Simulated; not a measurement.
**What other settings do to the phonons of MoPb2 (built on the sites of a database entry of Ge2Mo)**

Aim: a phonon run on MoPb2 (built on the sites of a database entry of Ge2Mo) at the usual settings, then tests of other inputs against it.

Method: DFT PBEsol, scalar-relativistic, plane waves, PAW.

The structure was built from a prototype and need not be the compound's stable phase.

## (1) Set-up

The structure is tetragonal, space group I4/mmm (No. 139). The conventional cell has a = 3.639 Å, b = 3.639 Å, c = 9.747 Å, α = 90.00°, β = 90.00°, γ = 90.00°. Nearest to Pb lie 4 Mo at 2.98 Å and 5 Pb at 3.01 to 3.18 Å. Nearest to Mo lie 8 Pb at 2.98 Å. Farther neighbours are not listed.

Coordinates:

```cif
data_structure
_symmetry_space_group_name_H-M 'I4/mmm'
_symmetry_Int_Tables_number 139
_cell_length_a 3.6387
_cell_length_b 3.6387
_cell_length_c 9.7474
_cell_angle_alpha 90.000
_cell_angle_beta 90.000
_cell_angle_gamma 90.000
_cell_volume 129.06
loop_
_atom_site_label
_atom_site_type_symbol
_atom_site_symmetry_multiplicity
_atom_site_Wyckoff_symbol
_atom_site_fract_x
_atom_site_fract_y
_atom_site_fract_z
_atom_site_occupancy
Pb1 Pb 4 e 0.50000 0.50000 0.15419 1
Mo1 Mo 2 a 0.00000 0.00000 0.00000 1
```

## (2) Zone-centre response

The cell comes from relaxations at this level that are not shown. The zone centre comes first: it holds the modes that light can see, as far as symmetry allows. No field response is asked, since the mesh shows no gap.

The input, input.yaml:

```yaml
crystal:
  lattice:
    - [-1.8193535134, 1.8193535134, 4.8736973604]
    - [1.8193535134, -1.8193535134, 4.8736973604]
    - [1.8193535134, 1.8193535134, -4.8736973604]
  atoms:
    - { symbol: Pb, position: [0.6541899867, 0.6541899867, 0.0] }
    - { symbol: Pb, position: [0.3458100133, 0.3458100133, 0.0] }
    - { symbol: Mo, position: [0.0, 0.0, 0.0] }
kpoints:
  mp_grid: { grid: [16, 16, 16] }
hamiltonian:
  xc: pbesol
scf:
  occupations: { method: methfessel_paxton, width: 0.2 }
output:
  eigenvalues: true
phonons:
  method: dfpt
```

Command:

```sh
dft run input.yaml --threads 8 --pin off --max-ram 14336MiB --backend cpu --events-out ev --progress --plain --runs-dir out
```

Numbers of over 12 decimals in the logs are rounded to 6 here.

Output:

```text
zone centre: on kpoints.mp_grid the ground state, and the responses unless they are solved on pairs of k-points, stand on 621 of the mesh's 4096 k-points, reduced under 4 symmetry operations, with k and −k counted as one. Each operation leaves every solved displacement unchanged or reverses it
Engine: dft, x86_64-unknown-linux-gnu
Pseudopotentials: kind: paw
Pseudopotential: Pb, paw, valence charge 14, recommended cutoff 420 eV (normal), Pb.paw
Pseudopotential: Mo, paw, valence charge 14, recommended cutoff 420 eV (normal), Mo.paw
Functional definition: PBEsol
  exchange = pbesol_x
  correlation = pbesol_c
Crystal: 3 atoms, lattice volume = 64.529 Å³
Basis set: ecut = 420 eV, 1269 PW (Γ), exchange–correlation on 80×80×80 points (8 copies of the dense FFT grid, shifted against one another)
Bands: 26, of which v1, the nominal top of the filled ones, is band 21 counted from 1 (20 counted from 0)
Symmetry: 16 space group operations
k-points: 621 of 4096 (irreducible under 4 space group operations, time reversal used)
Non-local potential: Pb, projectors of the file, l = 0: 2, l = 1: 2, l = 2: 2, l = 3: 2
Non-local potential: Mo, projectors of the file, l = 0: 3, l = 1: 2, l = 2: 2, l = 3: 1
PAW form: soft (Blöchl's): semilocal exchange-correlation on the pseudo side does not see the compensation charge
PAW frozen core: Pb, regenerated for the run's functional, and the local potential with it (the file was generated under x = pbe(κ = 0.804, μ = 0.219515), c = pbe(β = 0.066725))
PAW frozen core: Mo, regenerated for the run's functional, and the local potential with it (the file was generated under x = pbe(κ = 0.804, μ = 0.219515), c = pbe(β = 0.066725))
PAW one-centre angular grid: Pb, 590 points (default); XC on 64 Gauss nodes
PAW one-centre angular grid: Mo, 590 points (default); XC on 64 Gauss nodes
Initial density: superposition of atomic densities (neutral atoms: chi_scale 0, normalization atom), corrected by the library's trained network
Initial wavefunctions: pseudopotential atomic-orbital guess
Functional: x = pbesol(κ = 0.804, μ = 0.123457), c = pbesol(β = 0.046)
SCF iter   1: F=—  HF=-28405.549688 eV  |F-HF|=—  |Δ(HF+E_count)|=         —  Δρ=9.33e-3  dr2=9.57e-2  ethr=1.77e-3  ⟨swp⟩=6.2  Hψ=70655  notcnv=0
preconditioner: auto → Kerker (q_TF=auto, 2.540 Å⁻¹)  [metal: Δε(μ)=0.009 eV  Ē_g=14.123 eV  σ=0.200 eV  W_gap=0.04  n_scr=14 (ndim 8)  ℏωp=27.0 eV  f_vac=0.000  D(μ)=1.97/eV (n_scr^D=10)]
SCF iter   2: F=—  HF=-28405.538116 eV  |F-HF|=—  |Δ(HF+E_count)|=   1.16e-2  S|Δr|=    0.00e0  Δρ=4.79e-3  dr2=2.69e-2  ethr=2.28e-4  ⟨swp⟩=1.1  Hψ=21158  notcnv=0  defer=5
SCF iter   3: F=—  HF=-28405.533901 eV  |F-HF|=—  |Δ(HF+E_count)|=   4.22e-3  S|Δr|=    0.00e0  Δρ=5.63e-4  dr2=1.72e-4  ethr=6.40e-5  ⟨swp⟩=2.0  Hψ=18113  notcnv=0  defer=5
SCF iter   4: F=—  HF=-28405.533899 eV  |F-HF|=—  |Δ(HF+E_count)|=   1.54e-6  S|Δr|=    0.00e0  Δρ=1.10e-4  dr2=1.88e-5  ethr=4.09e-7  ⟨swp⟩=2.2  Hψ=28166  notcnv=0  defer=5
SCF iter   5: F=—  HF=-28405.533897 eV  |F-HF|=—  |Δ(HF+E_count)|=   2.25e-6  S|Δr|=    0.00e0  Δρ=3.56e-5  dr2=5.26e-7  ethr=4.48e-8  ⟨swp⟩=2.6  Hψ=23857  notcnv=0  defer=5
SCF iter   6: F=—  HF=-28405.533897 eV  |F-HF|=—  |Δ(HF+E_count)|=   3.74e-7  S|Δr|=    0.00e0  Δρ=7.20e-6  dr2=4.87e-8  ethr=1.25e-9  ⟨swp⟩=2.6  Hψ=27810  notcnv=0  defer=5
SCF iter   7: F=—  HF=-28405.533897 eV  |F-HF|=—  |Δ(HF+E_count)|=   8.42e-9  S|Δr|=    0.00e0  Δρ=2.28e-6  dr2=3.81e-9  ethr=1.16e-10  ⟨swp⟩=2.0  Hψ=18569  notcnv=0  defer=5
SCF iter   8: F=—  HF=-28405.533897 eV  |F-HF|=—  |Δ(HF+E_count)|=  2.18e-10  S|Δr|=    0.00e0  Δρ=5.41e-7  dr2=2.93e-10  ethr=9.07e-12  ⟨swp⟩=2.1  Hψ=20392  notcnv=0  defer=5
SCF iter   9: F=—  HF=-28405.533897 eV  |F-HF|=—  |Δ(HF+E_count)|=  2.91e-11  S|Δr|=    0.00e0  Δρ=1.45e-7  dr2=1.87e-11  ethr=1.00e-12  ⟨swp⟩=2.7  Hψ=26071  notcnv=0  defer=5
SCF iter  10: F=-28405.533897 eV  HF=-28405.533897 eV  |F-HF|=3.64e-12  |Δ(HF+E_count)|=  7.28e-12  S|Δr|=    0.00e0  Δρ=3.97e-8  dr2=1.18e-12  ethr=1.00e-12  ⟨swp⟩=7.8  Hψ=87430  notcnv=0
SCF 1 converged in 10 iterations: F = -28405.533897 eV  dr2 = 1.18e-12
  greatest PAW one-centre occupation: 0.999 electrons in one spin orbital (limit 2), on the Mo atom at site 2 (counted from 0), in its partial waves of l = 0
DFPT response loops at Γ: preconditioner auto → Kerker (q_TF=auto, 2.540 Å⁻¹) (partly filled bands, converged f_vac=0.000); β = 1.00, the filter's whole step (`scf.mixing.beta` (0.50) is not read by the response loops under this deck's `scf.mixing.preconditioner`; to damp them name `kerker` or `kerker_dos`, under which they read `scf.mixing.beta`, and type it under 1.00, their step now; both keys bind the ground state too); Broyden in place of MSR1
SCF converged after 10 iterations
Stability not checked: this state was not tested for a lower state beside it, because cold or Methfessel-Paxton smearing, or corrected tetrahedra, fill the levels in a way that the test cannot read (fill_not_monotonic; see scf.lower_state_search)
Free energy (F): -28405.533897 eV
Harris-Foulkes:  -28405.533897 eV  (|F-HF|=3.64e-12)
Internal energy: -28405.532497 eV  (E = F + TS)
E sigma→0 (E₀):  -28405.533547 eV
Entropy (-TS):   -0.001400 eV (-0.467 meV/atom)
Fermi energy:    15.592789 eV
--- Per-component energies (eV) ---
  E_band       = -65.878592
  E_kinetic    = 1026.694735
  E_local      = -2616.693768  (includes V_loc(G=0)·N_el)
  E_nonlocal   = 852.046253
  E_hartree    = 997.433609
  E_xc         = -619.422692
  E_vxc        = -493.249050  (∫ρ·V_xc dr)
  E_paw        = -23663.664147  (= ΣΔE_a)
  E_vpaw       = -829.544143  (= ΣTr[D̂ρ^β])
  E_aug_tail   = 0.000145  (compensation charges beyond the density's cutoff)
  E_ewald      = -4382.260164
  E_core_change = 0.333533  (= ΣΔE_core)
  E_smearing   = -0.001400  (= −TS)
  E_closure    = -0.000000  (closes the sum)
  Σ components = -28405.533897   (vs F -28405.533897, Δ=0.00e0)
--- Band table (eV; the first three rows and the last of 621) ---
  k-point 0: bands = [... 17 lower, 13.8130, 14.2433, 14.2433, 15.8893, 17.3017, 18.8740, 19.4366, 19.4366, ... 1 higher]
  k-point 1: bands = [... 17 lower, 13.8248, 14.1137, 14.4099, 15.7058, 17.2910, 18.0109, 18.8705, 19.3646, ... 1 higher]
  k-point 2: bands = [... 17 lower, 13.7499, 13.8642, 14.8367, 15.1442, 16.9114, 17.2670, 18.2369, 19.0779, ... 1 higher]
  k-point 620: bands = [... 17 lower, 14.9139, 15.1355, 15.1355, 15.8856, 16.1802, 16.1802, 17.0398, 18.7074, ... 1 higher]
--- Phonons (Γ-DFPT): 4 representative perturbations + reference, on 621 of 4096 k-points (Σ response iterations 12) ---
  k mesh reduced under 4 symmetry operations, with k and −k counted as one. Each operation leaves every solved displacement unchanged or reverses it
  ASR residual: 6.584e-5 → 0.000e0 eV/Å²; symmetrization residual: 1.936e-5 eV/Å²
  ASR residual per site (eV/Å²): 6.45e-5 6.45e-5 6.58e-5
  Γ frequencies (cm⁻¹): 0.00 0.00 0.00 98.65 98.65 100.26 141.12 141.12 150.47
  non-analytic LO–TO correction: not included (Born effective charges unavailable; polar crystals: no LO–TO splitting at Γ)
```

It took 56 s on 8 threads of Intel Xeon 6975P-C (Granite Rapids), shared host; peak memory 3.3 GiB.

Numbers from this step:

```yaml
volume_per_atom: 21.51 Å³
gap_on_the_k_mesh: 0 eV
sum_rule_residual_before_enforcement: 6.58e-5 eV/Å²
point_group: 4/mmm
highest_optical_mode_at_the_zone_centre_no_lo_to_term: 150.5 cm⁻¹
lowest_optical_zone_centre_mode: 98.65 cm⁻¹
```

Patterns of degenerate modes are one choice out of their space. Modes at Γ, with each element's share of the kinetic energy:

```
mode  frequency (cm⁻¹)  symmetry  Pb %  Mo %
   1               0.0  acoustic    81    19
   2               0.0  acoustic    81    19
   3               0.0  acoustic    81    19
   4              98.7        Eg   100     0
   5              98.7        Eg   100     0
   6             100.3       A2u    19    81
   7             141.1        Eu    19    81
   8             141.1        Eu    19    81
   9             150.5       A1g   100     0
```

Displacements in mode 4 (98.7 cm⁻¹), the largest set to 1:
```
Pb1  0.00  1.00  0.00
Pb2  0.00 -1.00  0.00
Mo3  0.00  0.00  0.00
```

Displacements in mode 8 (141.1 cm⁻¹), the largest set to 1:
```
Pb1  0.00 -0.23  0.00
Pb2  0.00 -0.23  0.00
Mo3  0.00  1.00  0.00
```

Before it was imposed, the acoustic sum rule was missed by 6.6e-5 eV/Å². Small misses are needed for a sound result but don't prove that mesh and cutoff are converged. The lowest optical mode is real, 98.7 cm⁻¹.

## (3) The dispersion

Stability and thermal properties need the whole zone. Linear response on a 2×2×2 q mesh gives force constants as far as a supercell of that size would.

input.yaml, as its differences from that of step 2:

```diff
@@ -19 +19,10 @@
   method: dfpt
+  qmesh: [2, 2, 2]
+  temperatures: { t_max: 1000, t_step: 50 }
+  qpath:
+    path:
+      - [[0.0, 0.0, 0.0], [0.0, 0.0, 0.5], [0.25, 0.25, 0.25], [0.0, 0.5, 0.0], [0.0, 0.0, 0.0], [0.5, 0.5, -0.5], [0.28483831, 0.71516169, -0.28483831]]
+      - [[-0.28483831, 0.28483831, 0.28483831], [0.0, 0.0, 0.0]]
+      - [[0.0, 0.0, 0.5], [-0.06967662, 0.06967662, 0.5]]
+      - [[0.5, 0.5, -0.06967662], [0.5, 0.5, -0.5]]
+    npoints: 10
```

Output:

```text
Warning: phonons: the dynamical matrix that this run interpolates holds no multipole term above the dipole-dipole one, and a site of this crystal is no centre of inversion, so its interpolated transverse optical and acoustic branches and sound speeds can stay off near Gamma, and the density of states and the thermodynamics with them. What a run solves at a wave vector of phonons.qpoints, Gamma apart, where the deck admits one, is free of this, and under fd what a larger phonons.supercell samples
[...]
Crystal: 3 atoms, lattice volume = 64.529 Å³
Basis set: ecut = 420 eV, 1269 PW (Γ), exchange–correlation on 80×80×80 points (8 copies of the dense FFT grid, shifted against one another)
Bands: 26, of which v1, the nominal top of the filled ones, is band 21 counted from 1 (20 counted from 0)
Symmetry: 16 space group operations
k-points: 349 of 4096
[...]
SCF iter   1: F=—  HF=-28405.549688 eV  |F-HF|=—  |Δ(HF+E_count)|=         —  Δρ=9.33e-3  dr2=9.57e-2  ethr=1.77e-3  ⟨swp⟩=6.2  Hψ=39669  notcnv=0
[...]
SCF iter  10: F=-28405.533897 eV  HF=-28405.533897 eV  |F-HF|=7.28e-12  |Δ(HF+E_count)|=  1.09e-11  S|Δr|=    0.00e0  Δρ=4.01e-8  dr2=1.19e-12  ethr=1.00e-12  ⟨swp⟩=7.7  Hψ=48968  notcnv=0
SCF 1 converged in 10 iterations: F = -28405.533897 eV  dr2 = 1.19e-12
[...]
iter 1 solved again at ethr=5.46e-8 eV; its pass at ethr=3.10e-3 eV (dr2=2.29e-5 eV) is discarded
SCF iter   1: F=—  HF=-28405.533897 eV  |F-HF|=—  |Δ(HF+E_count)|=         —  Δρ=1.94e-7  dr2=1.60e-11  ethr=5.46e-8  ⟨swp⟩=4.0  Hψ=68144  notcnv=0
eigensolver tolerance schedule: the retry pair's looser diagonalisation over-reported the residual by 1430354.17 of it (diagonalisation noise at an unbounded share of the residual, at the tolerance the schedule requests for it); recorded, not acted on — ethr = c·dr2/N_el stays at c = 1.0e-1
[...]
SCF iter   2: F=—  HF=-28405.533897 eV  |F-HF|=—  |Δ(HF+E_count)|=   7.91e-8  S|Δr|=    0.00e0  Δρ=8.00e-8  dr2=2.33e-12  ethr=1.00e-12  ⟨swp⟩=5.1  Hψ=53809  notcnv=0
SCF iter   3: F=-28405.533897 eV  HF=-28405.533897 eV  |F-HF|=3.64e-12  |Δ(HF+E_count)|=  1.09e-11  S|Δr|=    0.00e0  Δρ=5.30e-8  dr2=1.00e-12  ethr=1.00e-12  ⟨swp⟩=1.0  Hψ=19544  notcnv=0
SCF 2 converged in 3 iterations: F = -28405.533897 eV  dr2 = 1.00e-12
phonons: the bands overlap, so this run is a metal and interpolates without the dipole-dipole term. If the crystal is really an insulator or semiconductor, its LO-TO splitting is missing
NSCF: frozen V_eff on 349 k-points
WARN: eigensolver did not converge in 9 slots of this pass, the one above among them; of largest residual over every band (k=338): 1 band(s) unlocked (lowest unlocked band 25, counted from 0; max residual 1.32e-4 eV among the unlocked bands, 1.32e-4 eV over every band); of lowest unlocked band (k=106): band 25
[...]
DFPT response loops at q = (0, 0, 0) (fractional): preconditioner auto → Kerker (q_TF=auto, 2.540 Å⁻¹) (partly filled bands, converged f_vac=0.000); β = 1.00, the filter's whole step (`scf.mixing.beta` (0.50) is not read by the response loops under this deck's `scf.mixing.preconditioner`; to damp them name `kerker` or `kerker_dos`, under which they read `scf.mixing.beta`, and type it under 1.00, their step now; both keys bind the ground state too); Broyden in place of MSR1
[...]
SCF converged after 10 iterations
[...]
Free energy (F): -28405.533897 eV
[...]
Internal energy: -28405.532497 eV  (E = F + TS)
E sigma→0 (E₀):  -28405.533547 eV
Entropy (-TS):   -0.001400 eV (-0.467 meV/atom)
Fermi energy:    15.592789 eV
[...]
--- Band table (eV; the first three rows and the last of 349) ---
  k-point 0: bands = [... 17 lower, 13.8130, 14.2433, 14.2433, 15.8893, 17.3017, 18.8740, 19.4366, 19.4366, ... 1 higher]
  k-point 1: bands = [... 17 lower, 13.8248, 14.1137, 14.4099, 15.7058, 17.2910, 18.0109, 18.8705, 19.3646, ... 1 higher]
  k-point 2: bands = [... 17 lower, 13.7499, 13.8642, 14.8367, 15.1442, 16.9114, 17.2670, 18.2369, 19.0779, ... 1 higher]
  k-point 348: bands = [... 17 lower, 14.9139, 15.1355, 15.1355, 15.8856, 16.1802, 16.1802, 17.0398, 18.7074, ... 1 higher]
--- Phonons (Γ-DFPT): 4 representative perturbations + reference (Σ response iterations 12) ---
  ASR residual: 6.683e-5 → 0.000e0 eV/Å²; symmetrization residual: 1.936e-5 eV/Å²
  ASR residual per site (eV/Å²): 6.68e-5 6.68e-5 6.67e-5
  Γ frequencies (cm⁻¹): 0.00 0.00 0.00 98.65 98.65 100.26 141.12 141.12 150.47
--- Phonons (arbitrary-q DFPT): 4 irreducible q on the 2×2×2 mesh ---
  q = [0.0000, 0.0000, 0.0000] (star 1, of the zone-centre solve; hermiticity 4.14e-6, symmetrization 1.09e-13): -0.00 -0.00 0.00 98.65 98.65 100.26 141.12 141.12 150.47
  q = [0.0000, 0.0000, -0.5000] (star 2, 4 solved perturbations in 3438 linear systems a pass and spin channel, the states on 1098 of 4096 k-point pairs; hermiticity 2.69e-6, symmetrization 2.35e-13): 67.30 70.84 82.00 82.01 114.80 125.03 130.54 152.00 166.11
  q = [0.0000, -0.5000, 0.0000] (star 4, 6 solved perturbations on 1098 of 4096 k-point pairs; hermiticity 3.33e-6, symmetrization 1.03e-13): 60.97 74.76 75.71 87.10 113.97 118.79 130.21 134.08 162.78
[...]
sum rule: each row above includes the acoustic sum rule's correction from the zone centre's row sums; it moved no ω² by more than (0.43 cm⁻¹)²
  mesh force constants: q→R imaginary residual 7.97e-18; ASR residual 6.683e-5 → 0.000e0 eV/Å²; symmetrization residual 2.665e-15 eV/Å²
  interpolated dispersion: 94 rows × 9 modes
  density of states and harmonic sums: on the 18×18×24 q-mesh, interpolated from the force constants of a 2×2×2 supercell (no non-analytic term)
  largest difference from the sums on the solved wave vectors: F 9.91e-2 eV, S 1.31e-4 and C_V 3.23e-5 eV/K
  zero-point energy: 0.058695 eV/cell   skipped modes (ω ≤ 0): 3   left out of the sums: 4.29e-5 of the cell's modes: C_V's classical limit lies that fraction below 3 k_B per atom; for a crystal, a wire or a layer, F and S can be off by more, and a phonons.interpolated_qmesh denser along its periods is the remedy for the sampling
```

Wall time 4.5 min (8 threads); peak memory 4.6 GiB; 33 min of CPU time.

Numbers from this step:

| Quantity | Value |
| --- | --- |
| sum-rule residual before enforcement | 6.68e-5 eV/Å² |
| lowest frequency on the path | 0 cm⁻¹ |
| highest frequency on the path or at a solved wavevector | 166.1 cm⁻¹ |
| mean frequency | 105.2 cm⁻¹ |
| Debye temperature (second moment) | 206 K |
| logarithmic mean frequency | 98.4 cm⁻¹ |
| lowest mode on the q mesh (acoustic modes at Γ apart) | 58.47 cm⁻¹ |
| zero-point energy per atom | 19.57 meV |
| heat capacity at 300 K | 24.36 J/(mol atoms K) |
| vibrational entropy at 300 K | 43.98 J/(mol atoms K) |

Frequencies (cm⁻¹) solved at each irreducible wavevector; negative means imaginary. Frequencies by wavevector, by row:

```
q in reciprocal lattice units  star  mode 1  mode 2  mode 3  mode 4  mode 5  mode 6  mode 7  mode 8  mode 9
                        0 0 0     1       0       0       0    98.7    98.7   100.3   141.1   141.1   150.5
                     0 0 -0.5     2    67.3    70.8      82      82   114.8     125   130.5     152   166.1
                     0 -0.5 0     4      61    74.8    75.7    87.1     114   118.8   130.2   134.1   162.8
               -0.5 -0.5 -0.5     1    58.5    58.5    75.3    81.4    81.4     127   145.9   153.5   153.5
```

Symmetry leaves 4 wavevectors to solve. The lowest mode among them, the acoustic zeros apart, lies at q = (-0.5, -0.5, -0.5) and is real, 58.5 cm⁻¹.

(Continued in part 2 of 2.)

[Logs are printed without paths, hosts, clocks, repeated set-up lines and the standing remarks that a program may print on its own settings, such as how far it seeks lower states.]

[Hosts, paths, dates, database ids (printed as entryN), source tags and the programs' standing remarks are cut or masked in the printed files.]
